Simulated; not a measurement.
# CCH3 on Mg(0001), hcp start, 2x2 cell: photoemission fingerprints, part 2 of 4

Wanted: core-level shifts and unfolded surface bands for CCH3 on Mg(0001), hcp start, 2x2 cell.

DFT, PBE, plane-wave PAW, default files, scalar-relativistic.

So far, work function, upper face (eV): step 2 (the clean face) 3.76.

**3. Relaxation**

System of this step: Mg16H3C2. The cell holds 21 atoms: 3 H, 2 C and 16 Mg. Its edges and angles: a = 6.380 Å, b = 6.380 Å, c = 25.815 Å, α = 90.0°, β = 90.0°, γ = 60.0°. It derives from Mg. How the cell was made: adsorbate; added: CCH3; site: hcp; coverage 0.25 monolayer; cell: 2x2; on one face. Regions: ad, 5 atoms (3 H and 2 C); L1, 4 atoms (4 Mg); L2, 4 atoms (4 Mg); L3, 4 atoms (4 Mg); rest, 4 atoms (4 Mg). Vacuum lies along c.

The cut or typed positions aren't at rest, and spectra shift with geometry, so the relaxation comes first. 8 atoms are held to stand for the bulk. A dipole correction cancels the field between unlike faces.

File input.yaml:

```yaml
crystal:
  lattice:
    - [6.38, 0.0, 0.0]
    - [3.19, 5.5252420761, 0.0]
    - [0.0, 0.0, 25.815]
  atoms:
    - { symbol: H, position: [0.495752717, 0.333333333, 0.709471238] }
    - { symbol: H, position: [0.173856974, 0.494412249, 0.709471238] }
    - { symbol: H, position: [0.336975105, 0.172254418, 0.709471238] }
    - { symbol: C, position: [0.33343265, 0.333333333, 0.694751114] }
    - { symbol: C, position: [0.334919778, 0.333333333, 0.636645361] }
    - { symbol: Mg, position: [0.0, 0.0, 0.592097618] }
    - { symbol: Mg, position: [0.5, 0.0, 0.592097618] }
    - { symbol: Mg, position: [0.0, 0.5, 0.592097618] }
    - { symbol: Mg, position: [0.5, 0.5, 0.592097618] }
    - { symbol: Mg, position: [0.833333333, 0.333333333, 0.491574666] }
    - { symbol: Mg, position: [0.333333333, 0.333333333, 0.491574666] }
    - { symbol: Mg, position: [0.833333333, 0.833333333, 0.491574666] }
    - { symbol: Mg, position: [0.333333333, 0.833333333, 0.491574666] }
    - { symbol: Mg, position: [0.0, 0.0, 0.391051714] }
    - { symbol: Mg, position: [0.5, 0.0, 0.391051714] }
    - { symbol: Mg, position: [0.0, 0.5, 0.391051714] }
    - { symbol: Mg, position: [0.5, 0.5, 0.391051714] }
    - { symbol: Mg, position: [0.833333333, 0.333333333, 0.290528762] }
    - { symbol: Mg, position: [0.333333333, 0.333333333, 0.290528762] }
    - { symbol: Mg, position: [0.833333333, 0.833333333, 0.290528762] }
    - { symbol: Mg, position: [0.333333333, 0.833333333, 0.290528762] }
kpoints:
  mp_grid: { grid: [6, 6, 1] }
scf:
  occupations: { method: fermi_dirac, width: 0.05 }
  n_extra_bands: 16
hamiltonian:
  xc: pbe
  pseudopotentials: { kind: paw }
output:
  forces: true
  write_potential: true
  volumetric_format: []
efield:
  axis: 3
  dipole_correction: true
relax:
  f_tol: 0.03
  max_steps: 45
  constraints: [{ sites: [13, 14, 15, 16, 17, 18, 19, 20] }]
```

Run with:

```sh
$ dft run input.yaml --threads 8 --pin off --max-ram 20480MiB --backend cpu --events-out ev --progress --plain --runs-dir out
```

Numbers of over 12 decimals in the logs are rounded to 6 here.

Log:

```text
[...]
Crystal: 21 atoms, lattice volume = 910.006 Å³
Basis set: ecut = 420 eV, 17871 PW (Γ), exchange–correlation on 90×90×360 points (8 copies of the dense FFT grid, shifted against one another)
Bands: 102, of which v1, the nominal top of the filled ones, is band 86 counted from 1 (85 counted from 0)
Symmetry: 1 space group operations
[...]
k-points: 20 of 36 (time reversal used)
[...]
SCF iter   1: F=—  HF=-31326.642167 eV  |F-HF|=—  |Δ(HF+E_count)|=         —  Δρ=2.96e-3  dr2=8.32e-1  ethr=1.77e-3  p=0.021 e·Å  D=4.20e-3 V/Å  ΔV_dip=-0.11 eV  dr2_dipole=3.90e-1  V_vac-E_F(+/−)=3.79/3.90 eV  ⟨swp⟩=13.3  Hψ=10842  notcnv=0  defer=22
[...]
SCF iter   6: F=-31326.609434 eV  HF=-31326.609433 eV  |F-HF|=9.91e-7  |Δ(HF+E_count)|=   6.60e-6  Δρ=7.61e-6  dr2=1.05e-6  ethr=1.32e-8  p=-0.002 e·Å  D=-3.63e-4 V/Å  ΔV_dip=0.01 eV  dr2_dipole=4.98e-8  V_vac-E_F(+/−)=3.78/3.77 eV  ⟨swp⟩=11.6  Hψ=16823  notcnv=0
SCF 1 converged in 6 iterations: F = -31326.609434 eV  dr2 = 1.05e-6
[...]
relax step   1: F+E_penalty+E_count = -31326.60943405 eV  Δ(F+E_penalty+E_count) = +0.000e0 eV  max|allowed force component| = 8.627e-1 eV/Å  Δτ_max = 0.0000 Å  (6 SCF iters, dr2 threshold 2.25e-5 eV, accepted)
[...]
SCF iter   6: F=-31326.678162 eV  HF=-31326.678165 eV  |F-HF|=2.77e-6  |Δ(HF+E_count)|=   1.43e-5  Δρ=1.07e-5  dr2=4.34e-6  ethr=1.65e-8  p=-0.009 e·Å  D=-1.88e-3 V/Å  ΔV_dip=0.05 eV  dr2_dipole=4.05e-7  V_vac-E_F(+/−)=3.80/3.75 eV  ⟨swp⟩=12.1  Hψ=17052  notcnv=0
SCF 2 converged in 6 iterations: F = -31326.678162 eV  dr2 = 4.34e-6
relax step   2: F+E_penalty+E_count = -31326.67816226 eV  Δ(F+E_penalty+E_count) = -6.873e-2 eV  max|allowed force component| = 2.302e-1 eV/Å  Δτ_max = 0.1569 Å  (6 SCF iters, dr2 threshold 4.65e-5 eV, accepted)
SCF iter   1: F=—  HF=-31326.685340 eV  |F-HF|=—  |Δ(HF+E_count)|=         —  Δρ=1.48e-3  dr2=1.09e-2  ethr=1.12e-4  p=-0.009 e·Å  D=-1.88e-3 V/Å  ΔV_dip=0.05 eV  dr2_dipole=2.12e-4  V_vac-E_F(+/−)=3.80/3.75 eV  ⟨swp⟩=3.0  Hψ=3424  notcnv=0  defer=121
[...]
SCF iter   5: F=-31326.684215 eV  HF=-31326.684214 eV  |F-HF|=8.26e-8  |Δ(HF+E_count)|=   3.70e-6  Δρ=8.05e-6  dr2=9.80e-7  ethr=1.94e-9  p=-0.012 e·Å  D=-2.42e-3 V/Å  ΔV_dip=0.06 eV  dr2_dipole=5.36e-8  V_vac-E_F(+/−)=3.81/3.75 eV  ⟨swp⟩=10.2  Hψ=14313  notcnv=0
SCF 3 converged in 5 iterations: F = -31326.684215 eV  dr2 = 9.80e-7
relax step   3: F+E_penalty+E_count = -31326.68421450 eV  Δ(F+E_penalty+E_count) = -6.052e-3 eV  max|allowed force component| = 6.003e-2 eV/Å  Δτ_max = 0.0423 Å  (5 SCF iters, dr2 threshold 3.31e-6 eV, accepted)
[... from here on, the SCF cycles and remarks between the steps are left out ...]
relax step   4: F+E_penalty+E_count = -31326.68596293 eV  Δ(F+E_penalty+E_count) = -1.748e-3 eV  max|allowed force component| = 2.005e-2 eV/Å  Δτ_max = 0.0731 Å  (6 SCF iters, accepted)
relax step   5: F+E_penalty+E_count = -31326.68593092 eV  Δ(F+E_penalty+E_count) = +3.201e-5 eV  max|allowed force component| = 1.424e-1 eV/Å  Δτ_max = 0.0922 Å  (7 SCF iters, rejected (line search))
relax step   6: F+E_penalty+E_count = -31326.68675592 eV  Δ(F+E_penalty+E_count) = -7.930e-4 eV  max|allowed force component| = 2.512e-2 eV/Å  Δτ_max = 0.0443 Å  (6 SCF iters, accepted)
relax step   7: F+E_penalty+E_count = -31326.68683274 eV  Δ(F+E_penalty+E_count) = -7.682e-5 eV  max|allowed force component| = 1.479e-1 eV/Å  Δτ_max = 0.0976 Å  (7 SCF iters, accepted)
relax step   8: F+E_penalty+E_count = -31326.68817999 eV  Δ(F+E_penalty+E_count) = -1.347e-3 eV  max|allowed force component| = 4.954e-2 eV/Å  Δτ_max = 0.0116 Å  (4 SCF iters, dr2 threshold 2.19e-5 eV, accepted)
relax step   9: F+E_penalty+E_count = -31326.68875278 eV  Δ(F+E_penalty+E_count) = -5.728e-4 eV  max|allowed force component| = 8.385e-3 eV/Å  Δτ_max = 0.0374 Å  (5 SCF iters, accepted)
relax step  10: F+E_penalty+E_count = -31326.68863663 eV  Δ(F+E_penalty+E_count) = +1.161e-4 eV  max|allowed force component| = 1.336e-1 eV/Å  Δτ_max = 0.1095 Å  (7 SCF iters, rejected (line search))
SCF iter   1: F=—  HF=-31326.690122 eV  |F-HF|=—  |Δ(HF+E_count)|=         —  Δρ=1.97e-3  dr2=1.26e-2  ethr=7.36e-5  p=-0.018 e·Å  D=-3.55e-3 V/Å  ΔV_dip=0.09 eV  dr2_dipole=1.99e-5  V_vac-E_F(+/−)=3.84/3.75 eV  ⟨swp⟩=3.0  Hψ=3482  notcnv=0  defer=121
[...]
SCF iter   6: F=-31326.689237 eV  HF=-31326.689237 eV  |F-HF|=3.53e-9  |Δ(HF+E_count)|=   1.02e-8  Δρ=4.92e-7  dr2=2.68e-9  ethr=5.85e-11  p=-0.016 e·Å  D=-3.26e-3 V/Å  ΔV_dip=0.08 eV  dr2_dipole=7.61e-13  V_vac-E_F(+/−)=3.84/3.75 eV  ⟨swp⟩=10.0  Hψ=12210  notcnv=0
SCF 11 converged in 6 iterations: F = -31326.689237 eV  dr2 = 2.68e-9
relax step  11: F+E_penalty+E_count = -31326.68923728 eV  Δ(F+E_penalty+E_count) = -4.845e-4 eV  max|allowed force component| = 2.605e-2 eV/Å  Δτ_max = 0.0534 Å  (6 SCF iters, accepted)
NSCF: frozen V_eff on 20 k-points
[...]
SCF converged after 6 iterations
Free energy (F): -31326.689237 eV
[...]
Internal energy: -31326.624017 eV  (E = F + TS)
E sigma→0 (E₀):  -31326.656627 eV
Entropy (-TS):   -0.065220 eV (-3.106 meV/atom)
Fermi energy:    0.287969 eV
Dipole field:    D = -0.003261 V/Å  (p = -0.016400 e·Å, saw-weighted, corrected)
Work function:   Φ+ = 3.8350 eV   Φ− = 3.7507 eV
[...]
--- Forces (eV/Å), atoms counted from 1 ---
  atom   1  H     -0.02604543     0.00674554    -0.00705594
  atom   2  H      0.00710545    -0.02573425    -0.00702895
  atom   3  H      0.01875548     0.01919788    -0.00724916
  atom   4  C      0.00046037    -0.00020337     0.02144756
  atom   5  C     -0.00120752     0.00009270    -0.00332332
  atom   6  Mg     0.00002137    -0.00000799    -0.00035833
  atom   7  Mg     0.00007472     0.00107224     0.00133087
  atom   8  Mg     0.00143513    -0.00071897     0.00150493
  atom   9  Mg    -0.00055714    -0.00048197     0.00120222
  atom  10  Mg     0.00002176    -0.00000037    -0.00003835
  atom  11  Mg     0.00000835    -0.00000080    -0.00016633
  atom  12  Mg    -0.00001239     0.00002083    -0.00004647
  atom  13  Mg    -0.00001629    -0.00001574    -0.00004737
  atom  14  Mg    -0.00003548     0.00000909     0.12341668
  atom  15  Mg     0.00032403    -0.05255898     0.01431736
  atom  16  Mg    -0.04569150     0.02601487     0.01432739
  atom  17  Mg     0.04535456     0.02656921     0.01429872
  atom  18  Mg     0.00009335    -0.00767779    -0.04409079
  atom  19  Mg    -0.00000120    -0.00000025    -0.03430814
  atom  20  Mg     0.00659948     0.00392922    -0.04408814
  atom  21  Mg    -0.00669797     0.00375184    -0.04409114
  max |Σ_I F_I| component: 4.67e-5 eV/Å
--- Band table (eV; the first three rows and the last of 20) ---
  k-point 0: bands = [... 82 lower, -0.7135, -0.7135, -0.6152, -0.3798, -0.3796, 0.0765, 0.5966, 0.6566, ... 12 higher]
  k-point 1: bands = [... 82 lower, -0.5570, -0.4521, -0.2643, -0.1124, 0.0360, 0.4833, 0.6395, 0.8085, ... 12 higher]
  k-point 2: bands = [... 82 lower, -0.3765, 0.1362, 0.2007, 0.4154, 0.4758, 0.8679, 1.3696, 1.4330, ... 12 higher]
  k-point 19: bands = [... 82 lower, -0.0504, -0.0163, 0.1499, 0.6889, 0.9687, 1.2486, 1.8859, 1.9377, ... 12 higher]
--- Relaxed structure (11 steps of the walk, 9 accepted, 0 SCFs on fresh bases) ---
  F+E_penalty+E_count = -31326.68923728 eV   max|allowed force component| = 2.605e-2 eV/Å
  atoms:
    - { symbol: H, position: [0.515186, 0.268573, 0.715973] }
    - { symbol: H, position: [0.216289, 0.515180, 0.715969] }
    - { symbol: H, position: [0.268581, 0.216278, 0.715970] }
    - { symbol: C, position: [0.333355, 0.333341, 0.699384] }
    - { symbol: C, position: [0.333390, 0.333334, 0.640378] }
    - { symbol: Mg, position: [-2.8559455208388194e-5, 1.1159444517748896e-5, 0.589878] }
    - { symbol: Mg, position: [0.498255, 0.00430021, 0.595360] }
    - { symbol: Mg, position: [0.00430213, 0.497429, 0.595364] }
    - { symbol: Mg, position: [0.497425, 0.498295, 0.595356] }
    - { symbol: Mg, position: [0.832750, 0.334227, 0.492187] }
    - { symbol: Mg, position: [0.333328, 0.333337, 0.489457] }
    - { symbol: Mg, position: [0.833018, 0.832754, 0.492188] }
    - { symbol: Mg, position: [0.334212, 0.833031, 0.492187] }
    - { symbol: Mg, position: [0.0, 0.0, 0.391051714] }
    - { symbol: Mg, position: [0.500000, 0.0, 0.391051714] }
    - { symbol: Mg, position: [-2.7755575615628914e-17, 0.5, 0.391051714] }
    - { symbol: Mg, position: [0.5, 0.5, 0.391051714] }
    - { symbol: Mg, position: [0.833333, 0.333333333, 0.290528762] }
    - { symbol: Mg, position: [0.333333, 0.333333333, 0.290528762] }
    - { symbol: Mg, position: [0.833333, 0.833333, 0.290528762] }
    - { symbol: Mg, position: [0.333333, 0.833333, 0.290528762] }
```

The job ended after 2.9 min (8 threads of Arm Neoverse V2, shared host; peak memory 3.9 GiB).

The steps of the relaxation:

```tsv
step	energy less that of the first step (eV)	largest force component (eV/Å)
1	0.0000	0.8627
2	-0.0687	0.2302
3	-0.0748	0.0600
4	-0.0765	0.0201
5	-0.0765	0.1424
6	-0.0773	0.0251
7	-0.0774	0.1479
8	-0.0787	0.0495
9	-0.0793	0.0084
10	-0.0792	0.1336
11	-0.0798	0.0260
```

Relaxation steps 5, 10 were tried and not accepted.

The atoms that moved most (Å):

```tsv
atom	dx	dy	dz	length
H3	-0.296	0.243	0.168	0.418
H1	-0.083	-0.358	0.168	0.404
H2	0.337	0.115	0.168	0.393
C4	0.000	0.000	0.120	0.120
C5	-0.010	0.000	0.096	0.097
Mg8	0.019	-0.014	0.084	0.088
Mg7	0.003	0.024	0.084	0.088
Mg9	-0.022	-0.009	0.084	0.087
```

This step gave:

| Quantity | Value |
| --- | --- |
| free energy | -31326.6892 eV |
| energy at zero smearing | -31326.6566 eV |
| smearing term TS | 0.06522 eV |
| Fermi energy | 0.2880 eV |
| symmetry operations | 1 |
| work function, upper face | 3.835 eV |
| work function, lower face | 3.751 eV |

The relaxation ends 3.8 meV an atom lower, with a largest force component of 0.026 eV/Å on the free atoms. For the work function, upper face, step 2 gave 3.76 eV; this run, with 21 atoms, gives 3.84 eV (+2 %).

**4. Layer-resolved bands, DOS and potential**

The main run: bands along the zone's path, each state's share in the top and middle regions, the DOS and the planar potential. The cell holds 4 small cells, so the bands are unfolded.

File input.yaml:

```yaml
crystal:
  lattice:
    - [6.38, 0.0, 0.0]
    - [3.19, 5.5252420761, 0.0]
    - [0.0, 0.0, 25.815]
  atoms:
    - { symbol: H, position: [0.5151859705, 0.2685726407, 0.7159729331] }
    - { symbol: H, position: [0.2162886903, 0.5151795351, 0.7159685169] }
    - { symbol: H, position: [0.2685805992, 0.216278052, 0.7159697942] }
    - { symbol: C, position: [0.3333547147, 0.3333413033, 0.6993837159] }
    - { symbol: C, position: [0.3333898167, 0.3333343527, 0.6403778622] }
    - { symbol: Mg, position: [-2.85595e-05, 1.11594e-05, 0.5898782182] }
    - { symbol: Mg, position: [0.49825488, 0.0043002132, 0.5953597522] }
    - { symbol: Mg, position: [0.0043021337, 0.4974291427, 0.5953641964] }
    - { symbol: Mg, position: [0.4974254314, 0.4982951651, 0.5953562668] }
    - { symbol: Mg, position: [0.8327496112, 0.334226569, 0.4921873046] }
    - { symbol: Mg, position: [0.3333284825, 0.3333366894, 0.4894569242] }
    - { symbol: Mg, position: [0.8330184873, 0.8327538598, 0.4921879002] }
    - { symbol: Mg, position: [0.3342120751, 0.8330314477, 0.492187024] }
    - { symbol: Mg, position: [0.0, 0.0, 0.391051714] }
    - { symbol: Mg, position: [0.5, 0.0, 0.391051714] }
    - { symbol: Mg, position: [0.0, 0.5, 0.391051714] }
    - { symbol: Mg, position: [0.5, 0.5, 0.391051714] }
    - { symbol: Mg, position: [0.833333333, 0.333333333, 0.290528762] }
    - { symbol: Mg, position: [0.333333333, 0.333333333, 0.290528762] }
    - { symbol: Mg, position: [0.833333333, 0.833333333, 0.290528762] }
    - { symbol: Mg, position: [0.333333333, 0.833333333, 0.290528762] }
kpoints:
  mp_grid: { grid: [6, 6, 1] }
scf:
  occupations: { method: fermi_dirac, width: 0.05 }
  n_extra_bands: 26
hamiltonian:
  xc: pbe
  pseudopotentials: { kind: paw }
output:
  forces: true
  write_potential: true
  volumetric_format: []
  dos:
    projected:
      site_lists:
        adsorbate: [0, 1, 2, 3, 4]
        layer_1: [5, 6, 7, 8]
        layer_2: [9, 10, 11, 12]
        layer_3: [13, 14, 15, 16]
        other_layers: [17, 18, 19, 20]
    de: 0.05
    e_range: [-30, 12]
    method: { smearing: { sigma: 0.15, scheme: gaussian } }
  eigenstates:
    kpoints:
      - [0.33333333, -0.33333333, 0.0]
      - [0.25, -0.375, 0.0]
      - [0.16666667, -0.41666667, 0.0]
      - [0.08333333, -0.45833333, 0.0]
      - [0.0, 0.5, 0.0]
      - [-0.08333333, 0.45833333, 0.0]
      # [... 29 more points ...]
      - [0.25, 0.5, 0.0]
      - [0.29166667, -0.41666667, 0.0]
    e_range: [-8.0, 4.0]
    unfold:
      supercell_matrix: [[2, 0, 0], [0, 2, 0], [0, 0, 1]]
      layers:
        axis: 3
        edges: [0.13558, 0.385629, 0.405147, 0.601355, 0.617869, 0.87092]
efield:
  axis: 3
  dipole_correction: true
```

Log:

```text
[...]
Crystal: 21 atoms, lattice volume = 910.006 Å³
Basis set: ecut = 420 eV, 17871 PW (Γ), exchange–correlation on 90×90×360 points (8 copies of the dense FFT grid, shifted against one another)
Bands: 112, of which v1, the nominal top of the filled ones, is band 86 counted from 1 (85 counted from 0)
Symmetry: 1 space group operations
[...]
k-points: 20 of 36 (time reversal used)
[...]
SCF iter   1: F=—  HF=-31326.709638 eV  |F-HF|=—  |Δ(HF+E_count)|=         —  Δρ=2.47e-3  dr2=4.77e-1  ethr=1.77e-3  p=0.011 e·Å  D=2.18e-3 V/Å  ΔV_dip=-0.06 eV  dr2_dipole=2.20e-1  V_vac-E_F(+/−)=3.81/3.87 eV  ⟨swp⟩=12.2  Hψ=11619  notcnv=0  defer=170
[...]
SCF iter   7: F=-31326.689237 eV  HF=-31326.689237 eV  |F-HF|=5.46e-8  |Δ(HF+E_count)|=   9.97e-7  Δρ=1.78e-6  dr2=5.23e-8  ethr=5.85e-11  p=-0.016 e·Å  D=-3.26e-3 V/Å  ΔV_dip=0.08 eV  dr2_dipole=5.10e-11  V_vac-E_F(+/−)=3.84/3.75 eV  ⟨swp⟩=22.8  Hψ=18894  notcnv=0
SCF 1 converged in 7 iterations: F = -31326.689237 eV  dr2 = 5.23e-8
[...]
efield: sawtooth ramp at fractional position 0.9533 (kept from the solve that this one continues, or follows in the run), width 0.1000; the density the first Hamiltonian is built on has a dipole p = -0.016 e·Å; the dipole correction subtracts the counter field D = -3.26e-3 V/Å, which shifts the + side's vacuum level by +0.08 eV against the − side's; the planar-averaged density in the ramp window peaks in size at 9.8e-6 e/Å³
[...]
SCF converged after 7 iterations
Free energy (F): -31326.689237 eV
[...]
Internal energy: -31326.624019 eV  (E = F + TS)
E sigma→0 (E₀):  -31326.656628 eV
Entropy (-TS):   -0.065219 eV (-3.106 meV/atom)
Fermi energy:    0.287655 eV
Dipole field:    D = -0.003260 V/Å  (p = -0.016395 e·Å, saw-weighted, corrected)
Work function:   Φ+ = 3.8350 eV   Φ− = 3.7508 eV
[...]
--- Forces (eV/Å), atoms counted from 1 ---
  atom   1  H     -0.02598321     0.00672410    -0.00702686
  atom   2  H      0.00709368    -0.02566863    -0.00699879
  atom   3  H      0.01870512     0.01915362    -0.00721870
  atom   4  C      0.00046335    -0.00020386     0.02146452
  atom   5  C     -0.00120200     0.00008881    -0.00339733
  atom   6  Mg     0.00002150    -0.00000794    -0.00040478
  atom   7  Mg     0.00007345     0.00109851     0.00137330
  atom   8  Mg     0.00145778    -0.00073019     0.00154631
  atom   9  Mg    -0.00057835    -0.00049662     0.00124446
  atom  10  Mg     0.00002178     0.00000020    -0.00004773
  atom  11  Mg     0.00000818    -0.00000079    -0.00018038
  atom  12  Mg    -0.00001283     0.00002035    -0.00005595
  atom  13  Mg    -0.00001578    -0.00001578    -0.00005677
  atom  14  Mg    -0.00003548     0.00000909     0.12341761
  atom  15  Mg     0.00032401    -0.05255848     0.01431614
  atom  16  Mg    -0.04569105     0.02601462     0.01432629
  atom  17  Mg     0.04535413     0.02656896     0.01429741
  atom  18  Mg     0.00009328    -0.00768284    -0.04408188
  atom  19  Mg    -0.00000112    -0.00000028    -0.03429985
  atom  20  Mg     0.00660384     0.00393182    -0.04407922
  atom  21  Mg    -0.00670230     0.00375435    -0.04408220
  max |Σ_I F_I| component: 5.56e-5 eV/Å
--- Band table (eV; the first three rows and the last of 20) ---
  k-point 0: bands = [... 82 lower, -0.7138, -0.7138, -0.6155, -0.3801, -0.3799, 0.0762, 0.5963, 0.6563, ... 22 higher]
  k-point 1: bands = [... 82 lower, -0.5573, -0.4524, -0.2646, -0.1127, 0.0357, 0.4830, 0.6392, 0.8082, ... 22 higher]
  k-point 2: bands = [... 82 lower, -0.3768, 0.1359, 0.2004, 0.4151, 0.4755, 0.8676, 1.3693, 1.4327, ... 22 higher]
  k-point 19: bands = [... 82 lower, -0.0507, -0.0166, 0.1496, 0.6886, 0.9684, 1.2483, 1.8856, 1.9374, ... 22 higher]
```

Wall time 1.8 min (8 threads); peak memory 5.6 GiB; 14 min of CPU time.

Numbers from this step:

| Item | Value |
| --- | --- |
| Fermi energy | 0.2877 eV |
| share of occupied states in no projected shell | 0.1877 of the occupied states in the window |
| DOS at the Fermi level | 8.601 states/eV/cell |

A(k,E), total over k along the path and E. Zero: Fermi level.

Values in eV⁻¹, 12 rows by 16 columns, each cell a mean:
```
1.56 1.60 1.89 0.76 0.73 1.26 1.43 1.40 1.03 0.70 1.40 0.88 1.19 1.26 1.80 1.52
1.88 2.16 1.59 0.64 0.72 0.45 0.62 0.55 0.53 0.77 1.08 1.13 1.10 1.09 1.40 1.94
1.53 1.90 0.80 0.42 0.37 0.79 0.87 0.84 0.62 0.32 0.91 1.39 1.11 1.11 1.59 1.48
2.82 1.48 0.71 0.64 0.51 0.27 0.23 0.25 0.37 0.61 0.72 1.23 1.28 1.27 1.37 2.56
2.14 0.99 0.73 0.59 0.66 0.75 0.73 0.74 0.72 0.63 0.69 1.23 1.55 1.69 2.08 2.57
0.71 1.05 0.68 0.66 0.53 0.47 0.44 0.44 0.47 0.66 0.61 0.97 2.19 2.32 1.67 0.57
0.20 0.91 0.82 0.61 0.60 0.67 0.69 0.68 0.65 0.51 0.70 0.99 0.76 0.46 0.26 0.17
0.12 0.33 1.01 0.75 0.64 0.52 0.53 0.53 0.56 0.71 0.87 0.87 0.24 0.19 0.13 0.12
0.14 0.17 0.63 1.09 0.78 0.75 0.73 0.74 0.74 0.90 1.06 0.29 0.13 0.14 0.15 0.14
0.26 0.27 0.31 0.82 1.23 1.03 0.93 0.96 1.10 1.20 0.52 0.29 0.29 0.28 0.27 0.26
0.31 0.31 0.31 0.34 0.71 1.12 1.21 1.18 1.02 0.46 0.32 0.30 0.29 0.30 0.31 0.31
0.03 0.03 0.04 0.05 0.07 0.14 0.23 0.19 0.11 0.06 0.04 0.04 0.03 0.03 0.03 0.03
```
Columns: k along the path (Å⁻¹) from 0 to 3.11; rows upwards: E (eV) from -7.7 to 3.7.

A(k,E), top over k along the path and E. Zero: Fermi level.

Ten even steps from '0' (0.012 eV⁻¹) to '9' (0.623 eV⁻¹), each cell a mean:
```
112212237789998875332113322222
212122322698888731111232112222
122311132123443213211121121211
111121113322112332111212222111
111112001244443211112221211111
323212211111211101221111111123
233221122101011122211111112332
543322222221111233222211223345
433222112333333321123333334334
221212221112222111222334433332
112121111111111112211223322111
011111011111111211011111110100
000111100111011100010000000000
000011110000100001111111000000
001111111111111111111111110000
111111111211111221121100011111
111111121111111111111111111111
222222222222222222222333333222
999999887766666777889999999999
111111111111111111111111111111
000000000000000000000000000000
000000000000000000000000000000
```
Columns: k along the path (Å⁻¹) from 0 to 3.11; rows upwards: E (eV) from -7.7 to 3.7.

[end of part 2 of 4]

[Logs are printed without paths, hosts, clocks, repeated set-up lines and the standing remarks that a program may print on its own settings, such as how far it seeks lower states.]

[Hosts, paths, dates, database ids (printed as entryN), source tags and the programs' standing remarks are cut or masked in the printed files.]

[Maps of the electrostatic potential energy from the program leave out the sawtooth potential of an applied field or a dipole correction, so their vacuum need not be flat; work functions include it.]
